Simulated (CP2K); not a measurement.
# Near-edge X-ray absorption of trifluoromethyloxirane by TDDFT, part 3 of 3

Wanted: line positions and strengths at the C K edge of trifluoromethyloxirane.

CP2K 2026.2; core excitations of trifluoromethyloxirane by linear-response TDDFT with core-valence separation.

So far. Step 6 (Another basis, C K edge): Against PBEh(45%) in aug-cc-pVDZ, the leading lines move by -0.21 eV (C2, to 289.52), -0.32 eV (C5, to 284.72) and -0.22 eV (C6, to 284.38); the strength of C2's goes from 0.0751 to 0.0829. Step 7 (Full TDDFT, C K edge): Against PBEh(45%) in aug-cc-pVDZ, the leading lines stay where they were.

## (8) Another input, C K edge

Level of this step: core excitations by linear-response TDDFT with core-valence separation, all-electron GAPW, PBEh(45%) (CP2K).

In this try the input is made faulty on purpose, to show what that does.

Input file run.inp:

```
&GLOBAL
  PROJECT mol
  RUN_TYPE ENERGY
  PRINT_LEVEL LOW
  PREFERRED_DIAG_LIBRARY SCALAPACK
&END GLOBAL
&FORCE_EVAL
  &DFT
    BASIS_SET_FILE_NAME EMSL_BASIS_SETS
    POTENTIAL_FILE_NAME POTENTIAL
    AUTO_BASIS RI_XAS MEDIUM
    CHARGE 0
    &MGRID
      CUTOFF 300
      REL_CUTOFF 50
      NGRIDS 5
    &END MGRID
    &QS
      METHOD GAPW
    &END QS
    &POISSON
      PERIODIC NONE
      PSOLVER WAVELET
    &END POISSON
    &SCF
      SCF_GUESS ATOMIC
      EPS_SCF 1.0E-07
      MAX_SCF 3
    &END SCF
    &XC
      &XC_FUNCTIONAL
        &HYB_GGA_XC_PBEH
          _BETA 0.45
        &END HYB_GGA_XC_PBEH
      &END XC_FUNCTIONAL
      &HF
        FRACTION 0.45
        &MEMORY
          MAX_MEMORY 4800
        &END MEMORY
      &END HF
    &END XC
    &XAS_TDP
      &DONOR_STATES
        DEFINE_EXCITED BY_INDEX
        ATOM_LIST 2 5 6
        STATE_TYPES 1s 1s 1s
        N_SEARCH 7
        LOCALIZE
      &END DONOR_STATES
      TAMM_DANCOFF T
      N_EXCITED 30
      GRID C 150 200
      &KERNEL
        RI_REGION 3
        &XC_FUNCTIONAL
          &HYB_GGA_XC_PBEH
            _BETA 0.45
          &END HYB_GGA_XC_PBEH
        &END XC_FUNCTIONAL
        &EXACT_EXCHANGE
          FRACTION 0.45
        &END EXACT_EXCHANGE
      &END KERNEL
    &END XAS_TDP
    &LOCALIZE
    &END LOCALIZE
  &END DFT
  &SUBSYS
    &CELL
      ABC 13 13 13
      PERIODIC NONE
    &END CELL
    &TOPOLOGY
      &CENTER_COORDINATES
      &END CENTER_COORDINATES
    &END TOPOLOGY
    &COORD
      F     1.156654    0.781291    1.265224
      C     1.191272    0.235221    0.024233
      F     1.512712    1.222634   -0.871372
      F     2.226785   -0.649596    0.016078
      C    -0.118250   -0.415162   -0.373398
      C    -1.396920    0.060458    0.179155
      O    -0.794059   -1.177079    0.638106
      H    -0.081192   -0.866912   -1.369038
      H    -1.395461    0.869396    0.912352
      H    -2.301541   -0.060250   -0.421341
    &END COORD
    &KIND F
      BASIS_SET aug-cc-pVDZ
      POTENTIAL ALL
    &END KIND
    &KIND C
      BASIS_SET aug-cc-pVDZ
      POTENTIAL ALL
    &END KIND
    &KIND O
      BASIS_SET aug-cc-pVDZ
      POTENTIAL ALL
    &END KIND
    &KIND H
      BASIS_SET aug-cc-pVDZ
      POTENTIAL ALL
    &END KIND
  &END SUBSYS
&END FORCE_EVAL
```

Run with:

```
$ OMP_NUM_THREADS=2 cp2k.psmp -i run.inp -o run.out
```

Numbers of over 12 decimals in the logs are rounded to 6 here.

Output:

```text
[banner, memory and clock lines left out]
 [... set-up lines ...]
 [... banner ...]
 TOTAL NUMBERS AND MAXIMUM NUMBERS
  Total number of            - Atomic kinds:                                   4
                             - Atoms:                                         10
                             - Shell sets:                                    71
                             - Shells:                                        78
                             - Primitive Cartesian functions:                140
                             - Cartesian basis functions:                    202
                             - Spherical basis functions:                    188
  Maximum angular momentum of the orbital basis functions:                     2
 SCF PARAMETERS         Density guess:                                    ATOMIC
                        max_scf:                                               3
                        max_scf_history:                                       0
                        max_diis:                                              4
                        eps_scf:                                        1.00E-07
                        eps_scf_history:                                0.00E+00
                        eps_diis:                                       1.00E-01
                        eps_eigval:                                     1.00E-05
                        level_shift [a.u.]:                             0.000000
                        Mixing method:                           DIRECT_P_MIXING
                        No outer SCF
 Extrapolation method: initial_guess
 Number of electrons:                                                         56
 Number of occupied orbitals:                                                 28
 Number of molecular orbitals:                                                28
 Number of orbital functions:                                                188
 Number of independent orbital functions:                                    188
 SCF WAVEFUNCTION OPTIMIZATION
  Step     Update method      Time    Convergence         Total energy    Change
     1 P_Mix/Diag. 0.40E+00   16.4     0.78774700      -491.9407571853 -4.92E+02
     2 P_Mix/Diag. 0.40E+00    3.2     0.44403689      -491.1401847439  8.01E-01
     3 P_Mix/Diag. 0.40E+00    3.1     0.25472071      -490.7795595754  3.61E-01
  Leaving inner SCF loop after reaching     3 steps.
  Electronic density on regular grids:        -39.3777569743       16.6222430257
  Core density on regular grids:               56.0000000000        0.0000000000
  Hard and soft densities (Lebedev):         -230.1335177930     -213.5112769559
  Total Rho_soft + Rho1_hard - Rho1_soft      -55.9999978113
  Total charge density (r-space):               0.0000021887
  Total Rho_soft + Rho0_soft (g-space):         0.0000018565
  Overlap energy of the core charge distribution:               2.78856e-06
  Self energy of the core charge distribution:               -478.169951
  Core Hamiltonian energy:                                    -42.155206
  Hartree energy:                                             118.186455
  Exchange-correlation energy:                                -11.956817
  Hartree-Fock Exchange energy:                               -24.570674
  GAPW| Exc from hard and soft atomic rho1:                   -20.067313
  GAPW| local Eh = 1 center integrals:                        -32.046055
  Total energy:                                              -490.779560
 *******************************************************************************
 *   ___                                                                       *
 *  /   \                                                                      *
 * [ABORT]                                                                     *
 *  \___/     SCF run NOT converged. To continue the calculation regardless,   *
 *    |             please set the keyword IGNORE_CONVERGENCE_FAILURE.         *
 *  O/|                                                                        *
 * /| |                                                                        *
 * / \                                                            qs_scf.F:702 *
 *******************************************************************************
```

Run time: 25 s. Hardware: 2 threads of Arm Neoverse V1, shared host; peak memory 1.7 GiB.

The run stopped without converging, so none of its numbers is a property of the system.

The fault put into the input: the SCF is cut at three steps.

## (9) The C K edge level by level

```csv
level,exact exchange (%),C2 (eV),C5 (eV),C6 (eV)
PBE,0,275.92,271.64,271.50*
PBEh(45%),45,289.73,285.04,284.60
PBEh(45%) + GW2X,45,296.71,291.28,291.01
```

Leading lines; a star marks one with a weaker line over the strength cut below it.

## (10) Results

* C 1s ionisation energy, PBEh(45%) + GW2X: C2 300.41, C5 294.93 and C6 294.68 eV
* C K edge, leading lines, PBEh(45%) + GW2X: C2 296.71 eV, C5 291.28 eV and C6 291.01 eV

**Reading.** At the C K edge the leading line of C2 moves from 275.9 eV (PBE) to 289.7 eV (PBEh(45%)); with GW2X it lies at 296.7 eV (PBEh(45%)). At PBEh(45%) + GW2X the leading lines run from C6 (bonded to C, O and 2 H) to C2 (bonded to C and 3 F) over 5.70 eV. Lines are vertical, at one geometry, with no vibrational structure. GW2X ionisation energies and lines can be off by 1 to 2 eV either way, and a good line position may hide errors that cancel. These values hold no scalar relativity, about 0.1 eV for C 1s. Rydberg lines, and the discretised continuum above threshold, depend on the basis and the box.

[Banner, clock and machine lines of the logs are left out without a mark of their own.]

[Logs are printed without paths, hosts, clocks, repeated set-up lines and the standing remarks that a program may print on its own settings, such as how far it seeks lower states.]

[Hosts, paths, dates, database ids (printed as entryN), source tags and the programs' standing remarks are cut or masked in the printed files.]
